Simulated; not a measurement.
# Calculated records

```
Simulated STM of Rh(111)-(2x1)-Au surface alloy
1.0
     5.37401    0.00000    0.00000
     1.34350    2.32702    0.00000
     0.00000    0.00000   23.88179
Rh Au
7 1
Direct
  0.00000 0.00000 0.35592
  0.50000 0.00000 0.35592
  0.16667 0.33333 0.44779
  0.66667 0.33333 0.44779
  0.33098 0.66902 0.53894
  0.83356 0.66644 0.53909
  0.00116 0.99884 0.63159
  0.50152 0.99848 0.64457
# method: plane-wave DFT, PBE, built-in PAW; Tersoff-Hamann images (and 1 further level or step)
# program: unnamed code
# settings of one run: cutoff 420 eV, 12×24×1 k-mesh, Fermi-Dirac occupations, smearing width 0.05 eV, surface Rh(111)-(2x1)-Au surface alloy, biases (-0.1, -0.5, -1, 0.1, 0.5, 1) V, heights (3.5) Å
# cost: 4 runs, 5.1 min in all on 4 threads of AMD EPYC 7R43, shared host (the runs of this entry)
# notes: The program’s warnings: xc potential rough in thin density. Windows of 0.1 eV or less hold few states of the mesh, so their images are sensitive to sampling. The in-plane cell was held at the value typed in, not relaxed. Spin-orbit coupling is left out, which matters for the bands of elements this heavy.
# work function: 5.29 eV
# filled states, sample bias -0.1 V, setpoint the mean density at 3.5 Å: corrugation 0.22 Å, highest over Rh
# filled states, sample bias -0.5 V, setpoint the mean density at 3.5 Å: corrugation 0.066 Å, highest over Rh
# filled states, sample bias -1 V, setpoint the mean density at 3.5 Å: corrugation 0.082 Å, highest over Au
# empty states, sample bias +0.1 V, setpoint the mean density at 3.5 Å: corrugation 0.21 Å, highest over Rh
# empty states, sample bias +0.5 V, setpoint the mean density at 3.5 Å: corrugation 0.044 Å, highest over Au
# empty states, sample bias +1 V, setpoint the mean density at 3.5 Å: corrugation 0.058 Å, highest over Au
```

[Logs are printed without paths, hosts, clocks, repeated set-up lines and the standing remarks that a program may print on its own settings, such as how far it seeks lower states.]

[Hosts, paths, dates, database ids (printed as entryN), source tags and the programs' standing remarks are cut or masked in the printed files.]
